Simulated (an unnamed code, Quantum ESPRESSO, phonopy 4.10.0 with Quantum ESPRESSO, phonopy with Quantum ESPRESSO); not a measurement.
**CeSnSe3 (Pm-3m): zone-centre modes from displaced atoms**

Is this structure of CeSnSe3 (Pm-3m) stable at the zone centre?

Method: DFT PBEsol, scalar-relativistic, plane waves, PseudoDojo norm-conserving, 4f in core pseudopotentials (first level), in Quantum ESPRESSO 7.5.

The structure was built from a prototype and need not be the compound's stable phase.

## Step 1: Starting point

The structure is cubic, space group Pm-3m (No. 221). The conventional cell has a = 5.586 Å, b = 5.586 Å, c = 5.586 Å, α = 90.00°, β = 90.00°, γ = 90.00°. Nearest to Sn lie 12 Se at 3.95 Å. Nearest to Ce lie 6 Se at 2.79 Å. Se has 2 Ce at 2.79 Å nearest. Farther neighbours and most contacts between anions are not listed.

As a file:

```cif
data_structure
_symmetry_space_group_name_H-M 'Pm-3m'
_symmetry_Int_Tables_number 221
_cell_length_a 5.5860
_cell_length_b 5.5860
_cell_length_c 5.5860
_cell_angle_alpha 90.000
_cell_angle_beta 90.000
_cell_angle_gamma 90.000
_cell_volume 174.30
loop_
_atom_site_label
_atom_site_type_symbol
_atom_site_symmetry_multiplicity
_atom_site_Wyckoff_symbol
_atom_site_fract_x
_atom_site_fract_y
_atom_site_fract_z
_atom_site_occupancy
Sn1 Sn 1 a 0.00000 0.00000 0.00000 1
Ce1 Ce 1 b 0.50000 0.50000 0.50000 1
Se1 Se 3 c 0.50000 0.50000 0.00000 1
```

## Step 2: A probe with smearing

A cheap run with smearing and empty bands tells whether the crystal has a gap, which sets the smearing width and the k meshes later on.

This step: DFT PBEsol, scalar-relativistic, plane waves, norm-conserving pseudopotentials, 4f in core (unnamed code).

input.yaml reads:

```yaml
crystal:
  lattice:
    - [5.586, 0.0, 0.0]
    - [0.0, 5.586, 0.0]
    - [0.0, 0.0, 5.586]
  atoms:
    - { symbol: Sn, position: [0.0, 0.0, 0.0] }
    - { symbol: Ce, position: [0.5, 0.5, 0.5] }
    - { symbol: Se, position: [0.5, 0.5, 0.0] }
    - { symbol: Se, position: [0.5, 0.0, 0.5] }
    - { symbol: Se, position: [0.0, 0.5, 0.5] }
kpoints:
  mp_grid: { grid: [4, 4, 4] }
hamiltonian:
  xc: pbesol
  pseudopotentials:
    kind: nc
    paw: { Ce: "pseudopotentials/pbe/nc/lanthanide_3plus/Ce.nc.paw" }
scf:
  occupations: { method: gaussian, width: 0.1 }
output:
  forces: true
  stress: true
  eigenvalues: true
```

Run with:

```
dft run input.yaml --threads 4 --pin off --max-ram 9216MiB --backend cpu --events-out ev --progress --plain --runs-dir out
```

Numbers of over 12 decimals in the logs are rounded to 6 here.

Log:

```text
Warning: <dir> the record states the generating functional pbe (its physics header spells it `PBE`), which answers neither for hamiltonian.xc's functional nor for the pbesol family's — results may be inconsistent (PPs are generated against a specific XC)
Engine: dft, aarch64-unknown-linux-gnu
Pseudopotentials: kind: nc
Pseudopotential: Sn, nc, valence charge 14, recommended cutoff 979.609905 eV (normal), Sn.nc.paw (PseudoDojo's, or run here from an input of PseudoDojo's: the run reads no file of this project's for it)
Pseudopotential: Ce, nc, valence charge 11, recommended cutoff 653.07327 eV (normal), <dir>
Pseudopotential: Se, nc, valence charge 16, recommended cutoff 1170.089609 eV (normal), Se.nc.paw (PseudoDojo's, or run here from an input of PseudoDojo's: the run reads no file of this project's for it)
Functional definition: PBEsol
  exchange = pbesol_x
  correlation = pbesol_c
Crystal: 5 atoms, lattice volume = 174.302 Å³
[...]
--- Forces (eV/Å), atoms counted from 1 ---
  atom   1  Sn    -0.00000000     0.00000000    -0.00000000
  atom   2  Ce     0.00000000    -0.00000000    -0.00000000
  atom   3  Se    -0.00000000     0.00000000    -0.00000000
  atom   4  Se     0.00000000    -0.00000000     0.00000000
  atom   5  Se     0.00000000    -0.00000000     0.00000000
  max |Σ_I F_I| component: 1.31e-27 eV/Å
--- Stress (GPa, compression-positive) ---
        0.180155      -0.000000       0.000000
        0.000000       0.180155       0.000000
        0.000000       0.000000       0.180155
  P = ⅓ Tr σ = 0.1802 GPa (1.802 kbar)
--- Band table (eV; the first three rows and the last of 10) ---
  k-point 0: bands = [... 33 lower, 5.3582, 6.0621, 6.0621, 6.0621, 7.9714, 7.9714, 7.9714, 8.1588, ... 2 higher]
  k-point 1: bands = [... 33 lower, 5.0104, 5.1931, 5.9994, 5.9994, 7.1200, 7.6494, 7.6494, 8.2121, ... 2 higher]
  k-point 2: bands = [... 33 lower, 5.0454, 5.0740, 6.0281, 6.0281, 6.3040, 7.3355, 7.3355, 8.2689, ... 2 higher]
  k-point 9: bands = [... 33 lower, 3.3407, 6.2710, 6.2710, 6.2710, 7.7633, 7.7633, 7.7633, 11.5600, ... 2 higher]
[key lines of the parts left out:]
SCF converged after 10 iterations
Free energy (F): -12999.005479 eV
Fermi energy:    5.947681 eV
```

Wall time 4.2 s (4 threads of Arm Neoverse V2, shared host); peak memory 1.1 GiB.

Worked out from the results:

| Item | Value |
| --- | --- |
| pressure | 0.1802 GPa |
| volume per atom | 34.86 Å³ |
| gap on the k-mesh | 0 eV |

No gap opens on this mesh, so smearing is kept; the start stands at 0.18 GPa.

## Step 3: Relaxing the cell, Quantum ESPRESSO PBEsol

A level has its own equilibrium cell, which is sought here. Plane waves with 4f in core potentials: the basis doesn't move with the atoms and converges with the cutoff.

This step: DFT PBEsol, scalar-relativistic, plane waves, PseudoDojo norm-conserving, 4f in core pseudopotentials (Quantum ESPRESSO 7.5).

relax.py reads:

```python
import os
import numpy as np
from ase.io import read, write
from ase.calculators.espresso import Espresso, EspressoProfile
from ase.constraints import FixSymmetry
from ase.optimize import BFGS
from ase.filters import FrechetCellFilter

def calculator(label):
    return Espresso(profile=EspressoProfile(command='mpirun -n 4 pw.x -nk 4', pseudo_dir=os.path.abspath('pseudo')), directory=label,
                    pseudopotentials={'Sn': 'Sn.upf', 'Ce': 'Ce.upf', 'Se': 'Se.upf'}, kpts=(6, 6, 6),
                    input_data=dict(ecutwfc=90.0, ecutrho=360.0, occupations='smearing', smearing='fd', degauss=0.00735, conv_thr=1e-10,
                                    mixing_beta=0.7, electron_maxstep=200, tprnfor=True, tstress=True, disk_io='none', input_dft='pbesol'))

atoms = read('POSCAR')
atoms.set_constraint(FixSymmetry(atoms, symprec=1e-3))
atoms.calc = calculator('relax')
opt = BFGS(FrechetCellFilter(atoms), trajectory='relax.traj')
if not opt.run(fmax=0.002, steps=80):
    raise RuntimeError('relaxation not converged')
print('cell', atoms.cell.cellpar().round(4), 'volume per atom', round(atoms.get_volume() / len(atoms), 4))
```

POSCAR reads:

```
Sn Ce Se
 1.0000000000000000
     5.5860000000000003    0.0000000000000000    0.0000000000000000
     0.0000000000000000    5.5860000000000003    0.0000000000000000
     0.0000000000000000    0.0000000000000000    5.5860000000000003
 Sn  Ce  Se 
   1   1   3
Direct
  0.0000000000000000  0.0000000000000000  0.0000000000000000
  0.4999999999999999  0.4999999999999999  0.4999999999999999
  0.4999999999999999  0.4999999999999999  0.0000000000000000
  0.4999999999999999  0.0000000000000000  0.4999999999999999
  0.0000000000000000  0.4999999999999999  0.4999999999999999
```

Run with:

```
python relax.py
```

Log:

```text
[clock times left out]
Step          Energy          fmax
BFGS:    0   -12998.319609        0.134975
BFGS:    1   -12998.320365        0.124973
BFGS:    2   -12998.324998        0.001626
cell [ 5.6151  5.6151  5.6151 90.     90.     90.    ] volume per atom 35.409
```

The steps of the relaxation:

| step | energy less that of the first step (eV) | volume (Å³) |
| --- | --- | --- |
| 1 | 0.0000 | 174.30 |
| 2 | -0.0008 | 174.50 |
| 3 | -0.0054 | 177.04 |

| conventional cell, symmetrised | before | after | change |
| --- | --- | --- | --- |
| a (Å) | 5.586 | 5.615 | +0.5 % |
| b (Å) | 5.586 | 5.615 | +0.5 % |
| c (Å) | 5.586 | 5.615 | +0.5 % |
| volume (Å³/atom) | 34.86 | 35.41 | +1.6 % |

Final coordinates:

```cif
data_structure
_symmetry_space_group_name_H-M 'P 1'
_symmetry_Int_Tables_number 1
_cell_length_a 5.6151
_cell_length_b 5.6151
_cell_length_c 5.6151
_cell_angle_alpha 90.000
_cell_angle_beta 90.000
_cell_angle_gamma 90.000
_cell_volume 177.04
loop_
_atom_site_label
_atom_site_type_symbol
_atom_site_fract_x
_atom_site_fract_y
_atom_site_fract_z
_atom_site_occupancy
Sn1 Sn 0.00000 0.00000 0.00000 1
Ce2 Ce 0.50000 0.50000 0.50000 1
Se3 Se 0.50000 0.50000 0.00000 1
Se4 Se 0.50000 0.00000 0.50000 1
Se5 Se 0.00000 0.50000 0.50000 1
```

Worked out from the results:

```yaml
volume_per_atom: 35.41 Å³
```

The cutoff is raised for this step, since the stress converges more slowly than the forces and a low one would shrink the cell.

## Step 4: Forces on displaced atoms, Quantum ESPRESSO PBEsol (own cell)

At the zone centre all cells move alike, so single atoms of the unit cell are moved, by 0.02 Å along the few directions that symmetry leaves unlike.

forces.py reads:

```python
import os
import numpy as np
from ase.io import read, write
from ase.calculators.espresso import Espresso, EspressoProfile
from glob import glob

def calculator(label):
    return Espresso(profile=EspressoProfile(command='mpirun -n 4 pw.x -nk 4', pseudo_dir=os.path.abspath('pseudo')), directory=label,
                    pseudopotentials={'Sn': 'Sn.upf', 'Ce': 'Ce.upf', 'Se': 'Se.upf'}, kpts=(6, 6, 6),
                    input_data=dict(ecutwfc=78.0, ecutrho=312.0, occupations='smearing', smearing='fd', degauss=0.00735, conv_thr=1e-10,
                                    mixing_beta=0.7, electron_maxstep=200, tprnfor=True, tstress=False, disk_io='none', input_dft='pbesol'))

forces = []
for name in sorted(glob('POSCAR-*')):
    atoms = read(name, format='vasp')
    atoms.calc = calculator(name.replace('POSCAR', 'disp'))
    forces.append(atoms.get_forces())
    print(name, 'energy', round(atoms.get_potential_energy(), 6), 'eV  largest force', round(float(abs(forces[-1]).max()), 5), 'eV/A', flush=True)
np.save('forces.npy', np.array(forces))
```

POSCAR reads:

```
Sn Ce Se
 1.0000000000000000
     5.6151467999999980    0.0000000000000000    0.0000000000000000
     0.0000000000000000    5.6151467999999980    0.0000000000000000
     0.0000000000000000    0.0000000000000000    5.6151467999999980
 Sn  Ce  Se 
   1   1   3
Direct
  0.0000000000000000  0.0000000000000000  0.0000000000000000
  0.5000000000000000  0.5000000000000000  0.5000000000000000
  0.5000000000000000  0.5000000000000000  0.0000000000000000
  0.5000000000000000  0.0000000000000000  0.5000000000000000
  0.0000000000000000  0.5000000000000000  0.5000000000000000
```

displace.py reads:

```python
import phonopy
from phonopy.interface.calculator import read_crystal_structure, write_supercells_with_displacements

cell, info = read_crystal_structure('POSCAR', interface_mode='vasp')
ph = phonopy.Phonopy(cell, supercell_matrix=[1, 1, 1], primitive_matrix='P')
ph.generate_displacements(distance=0.02)
write_supercells_with_displacements('vasp', ph.supercell, ph.supercells_with_displacements)
ph.save('phonopy_disp.yaml')
print(len(ph.supercells_with_displacements), 'displaced supercells of', len(ph.supercell), 'atoms')
```

Run with:

```
python displace.py
python forces.py
```

Log:

```text
POSCAR-001 energy -12998.314247 eV  largest force 0.06203 eV/A
POSCAR-002 energy -12998.311916 eV  largest force 0.21251 eV/A
POSCAR-003 energy -12998.31262 eV  largest force 0.1682 eV/A
```

The largest force components lie between 0.062 and 0.21 eV/Å.

## Step 5: From forces to phonons, Quantum ESPRESSO PBEsol (own cell)

Forces over shifts give the constants, symmetry fills in the rest, and the drift of the forces is removed so that the acoustic modes vanish at Γ.

phonons.py reads:

```python
import numpy as np
import phonopy

ph = phonopy.load('phonopy_disp.yaml', produce_fc=False, is_nac=False)
f = np.load('forces.npy')
ph.forces = f - f.mean(axis=1, keepdims=True)
ph.produce_force_constants()
ph.symmetrize_force_constants()
ph.run_qpoints([[0, 0, 0]])
print('THz', np.round(ph.qpoints.frequencies[0], 3))
ph.set_irreps([0, 0, 0], degeneracy_tolerance=0.05)
ph.show_irreps()
```

Run with:

```
python phonons.py
```

Log:

```text
THz [-3.287 -3.287 -3.287 -2.516 -2.516 -2.516 -1.431 -1.431 -1.431 -0.
 -0.     0.     7.293  7.293  7.293]

-------------------------------
  Irreducible representations
-------------------------------
q-point: [0. 0. 0.]
Point group: m-3m
Point group at q-point: m-3m

Original rotation matrices:

     1         2         3         4         5         6
 --------  --------  --------  --------  --------  --------
  1  0  0  -1  0  0   0 -1  0   0  1  0  -1  0  0   1  0  0
  0  1  0   0 -1  0   1  0  0  -1  0  0   0 -1  0   0  1  0
  0  0  1   0  0 -1   0  0  1   0  0 -1   0  0  1   0  0 -1

     7         8         9        10        11        12
 --------  --------  --------  --------  --------  --------
  0  1  0   0 -1  0   1  0  0  -1  0  0   0 -1  0   0  1  0
 -1  0  0   1  0  0   0 -1  0   0  1  0  -1  0  0   1  0  0
  0  0  1   0  0 -1   0  0 -1   0  0  1   0  0 -1   0  0  1

    13        14        15        16        17        18
 --------  --------  --------  --------  --------  --------
 -1  0  0   1  0  0   0  1  0   0 -1  0   0  0  1   0  0 -1
  0  1  0   0 -1  0   1  0  0  -1  0  0   1  0  0  -1  0  0
  0  0 -1   0  0  1   0  0 -1   0  0  1   0  1  0   0 -1  0

    19        20        21        22        23        24
 --------  --------  --------  --------  --------  --------
  0  0  1   0  0 -1   0  0  1   0  0 -1   0  0  1   0  0 -1
  0 -1  0   0  1  0  -1  0  0   1  0  0   0  1  0   0 -1  0
  1  0  0  -1  0  0   0 -1  0   0  1  0  -1  0  0   1  0  0

    25        26        27        28        29        30
 --------  --------  --------  --------  --------  --------
  0  0 -1   0  0  1   0  0 -1   0  0  1   0  0 -1   0  0  1
  1  0  0  -1  0  0   0 -1  0   0  1  0  -1  0  0   1  0  0
  0 -1  0   0  1  0  -1  0  0   1  0  0   0  1  0   0 -1  0

    31        32        33        34        35        36
 --------  --------  --------  --------  --------  --------
  0  0 -1   0  0  1   0  1  0   0 -1  0   1  0  0  -1  0  0
[...]
37        38        39        40        41        42
 --------  --------  --------  --------  --------  --------
[...]
43        44        45        46        47        48
 --------  --------  --------  --------  --------  --------
[...]
Transformation matrix:

 1.000  0.000  0.000
 0.000  1.000  0.000
 0.000  0.000  1.000

Rotation matrices after transformation matrix:

     E         i        C4        S4       C4^2       sgh
 --------  --------  --------  --------  --------  --------
[...]
C4        S4       C4^2       sgh       C2        sgd
 --------  --------  --------  --------  --------  --------
[...]
C4^2       sgh       C2        sgd       C3        S6
 --------  --------  --------  --------  --------  --------
[...]
C2        sgd       C3        S6        C4        S4
 --------  --------  --------  --------  --------  --------
[...]
C3        S6        C2        sgd       C3        S6
 --------  --------  --------  --------  --------  --------
[...]
C4        S4        C3        S6        C4        S4
 --------  --------  --------  --------  --------  --------
[...]
0  1  0   0 -1  0   0  0  1   0  0 -1   0  0  1   0  0 -1
  1  0  0  -1  0  0   1  0  0  -1  0  0   0 -1  0   0  1  0

    C3        S6        C2        sgd       C3        S6
 --------  --------  --------  --------  --------  --------
  0 -1  0   0  1  0  -1  0  0   1  0  0   0 -1  0   0  1  0
  0  0  1   0  0 -1   0  0  1   0  0 -1   0  0 -1   0  0  1
 -1  0  0   1  0  0   0  1  0   0 -1  0   1  0  0  -1  0  0

    C2        sgd       C3        S6        C4        S4
 --------  --------  --------  --------  --------  --------
 -1  0  0   1  0  0   0  1  0   0 -1  0   1  0  0  -1  0  0
  0  0 -1   0  0  1   0  0 -1   0  0  1   0  0 -1   0  0  1
  0 -1  0   0  1  0  -1  0  0   1  0  0   0  1  0   0 -1  0

Character table:

  1 (  -3.287): T1u
    ( 3,   0.0) ( 3, 180.0) ( 1,   0.0) ( 1, 180.0) ( 1, 180.0) ( 1,   0.0)
    ( 1,   0.0) ( 1, 180.0) ( 1, 180.0) ( 1,   0.0) ( 1, 180.0) ( 1,   0.0)
    ( 1, 180.0) ( 1,   0.0) ( 1, 180.0) ( 1,   0.0) ( 0,   0.0) ( 0,   0.0)
    ( 1, 180.0) ( 1,   0.0) ( 0,   0.0) ( 0,   0.0) ( 1,   0.0) ( 1, 180.0)
    ( 0,   0.0) ( 0,   0.0) ( 1, 180.0) ( 1,   0.0) ( 0,   0.0) ( 0,   0.0)
    ( 1,   0.0) ( 1, 180.0) ( 0,   0.0) ( 0,   0.0) ( 1,   0.0) ( 1, 180.0)
    ( 0,   0.0) ( 0,   0.0) ( 1, 180.0) ( 1,   0.0) ( 0,   0.0) ( 0,   0.0)
    ( 1, 180.0) ( 1,   0.0) ( 0,   0.0) ( 0,   0.0) ( 1,   0.0) ( 1, 180.0)

  4 (  -2.516): T2u
    ( 3,   0.0) ( 3, 180.0) ( 1, 180.0) ( 1,   0.0) ( 1, 180.0) ( 1,   0.0)
    ( 1, 180.0) ( 1,   0.0) ( 1, 180.0) ( 1,   0.0) ( 1,   0.0) ( 1, 180.0)
    ( 1, 180.0) ( 1,   0.0) ( 1,   0.0) ( 1, 180.0) ( 0,   0.0) ( 0,   0.0)
    ( 1,   0.0) ( 1, 180.0) ( 0,   0.0) ( 0,   0.0) ( 1, 180.0) ( 1,   0.0)
    ( 0,   0.0) ( 0,   0.0) ( 1,   0.0) ( 1, 180.0) ( 0,   0.0) ( 0,   0.0)
    ( 1, 180.0) ( 1,   0.0) ( 0,   0.0) ( 0,   0.0) ( 1, 180.0) ( 1,   0.0)
    ( 0,   0.0) ( 0,   0.0) ( 1,   0.0) ( 1, 180.0) ( 0,   0.0) ( 0,   0.0)
    ( 1,   0.0) ( 1, 180.0) ( 0,   0.0) ( 0,   0.0) ( 1, 180.0) ( 1,   0.0)

  7 (  -1.431): T1u
[...]
10 (  -0.000): T1u
[...]
13 (   7.293): T1u
    ( 3,   0.0) ( 3, 180.0) ( 1,   0.0) ( 1, 180.0) ( 1, 180.0) ( 1,   0.0)
    ( 1,   0.0) ( 1, 180.0) ( 1, 180.0) ( 1,   0.0) ( 1, 180.0) ( 1,   0.0)
    ( 1, 180.0) ( 1,   0.0) ( 1, 180.0) ( 1,   0.0) ( 0,   0.0) ( 0,   0.0)
    ( 1, 180.0) ( 1,   0.0) ( 0,   0.0) ( 0,   0.0) ( 1,   0.0) ( 1, 180.0)
    ( 0,   0.0) ( 0,   0.0) ( 1, 180.0) ( 1,   0.0) ( 0,   0.0) ( 0,   0.0)
    ( 1,   0.0) ( 1, 180.0) ( 0,   0.0) ( 0,   0.0) ( 1,   0.0) ( 1, 180.0)
    ( 0,   0.0) ( 0,   0.0) ( 1, 180.0) ( 1,   0.0) ( 0,   0.0) ( 0,   0.0)
    ( 1, 180.0) ( 1,   0.0) ( 0,   0.0) ( 0,   0.0) ( 1,   0.0) ( 1, 180.0)
```

Numbers from this step:

```yaml
highest_optical_zone_centre_mode_no_lo_to_term: 243.3 cm⁻¹
lowest_optical_zone_centre_mode: -109.6 cm⁻¹
```

No LO-TO term; unit eigenvectors of the mass-weighted matrix. Modes at Γ, with each element's share of the kinetic energy (negative means imaginary):

| mode | frequency (cm⁻¹) | symmetry | Sn % | Ce % | Se % |
| --- | --- | --- | --- | --- | --- |
| 1 | -109.6 | T1u | 55 | 0 | 45 |
| 2 | -109.6 | T1u | 55 | 0 | 45 |
| 3 | -109.6 | T1u | 55 | 0 | 45 |
| 4 | -83.9 | T2u | 0 | 0 | 100 |
| 5 | -83.9 | T2u | 0 | 0 | 100 |
| 6 | -83.9 | T2u | 0 | 0 | 100 |
| 7 | -47.7 | T1u | 21 | 42 | 37 |
| 8 | -47.7 | T1u | 21 | 42 | 37 |
| 9 | -47.7 | T1u | 21 | 42 | 37 |
| 10 | 0.0 | T1u | 24 | 28 | 48 |
| 11 | 0.0 | T1u | 24 | 28 | 48 |
| 12 | 0.0 | T1u | 24 | 28 | 48 |
| 13 | 243.3 | T1u | 0 | 30 | 70 |
| 14 | 243.3 | T1u | 0 | 30 | 70 |
| 15 | 243.3 | T1u | 0 | 30 | 70 |

Displacements in mode 1 (-109.6 cm⁻¹), the largest set to 1:
```
Sn1  0.03  1.00  0.04
Ce2  0.00  0.05  0.00
Se3 -0.02 -0.78  0.00
Se4 -0.02 -0.04 -0.03
Se5  0.00 -0.78 -0.03
```

Displacements in mode 15 (243.3 cm⁻¹), the largest set to 1:
```
Sn1  0.00 -0.01  0.00
Ce2  0.00 -0.49  0.09
Se3  0.00 -0.06 -0.19
Se4  0.00  1.00  0.01
Se5  0.00 -0.06  0.01
```

The lowest optical mode at Γ is imaginary, 110i cm⁻¹.

## Step 6: Summary of results

| Quantity | Value |
| --- | --- |
| space group after relaxation | Pm-3m |
| highest optical zone-centre mode (no LO-TO term) (first level) | 243.3 cm⁻¹ |

What this shows: With Quantum ESPRESSO PBEsol the optical modes of CeSnSe3 at the zone centre run from 110i to 243 cm⁻¹, so the structure is a saddle point at this level. These are harmonic frequencies at zero temperature: anharmonic shifts and linewidths and thermal expansion are left out. Spin-orbit coupling is left out, which can matter for the heavy elements here. In a metal the frequencies hang on the k mesh and the smearing, most of all near Kohn anomalies. The 4f electrons are frozen in the core as for a trivalent ion, in files made for PBE, so their moments and any magnetic order are left out. The structure is a hypothetical one, built on a prototype.

[Host names and launcher messages were left out of these logs when they were recorded.]

[Logs are printed without paths, hosts, clocks, repeated set-up lines and the standing remarks that a program may print on its own settings, such as how far it seeks lower states.]

[Hosts, paths, dates, database ids (printed as entryN), source tags and the programs' standing remarks are cut or masked in the printed files.]
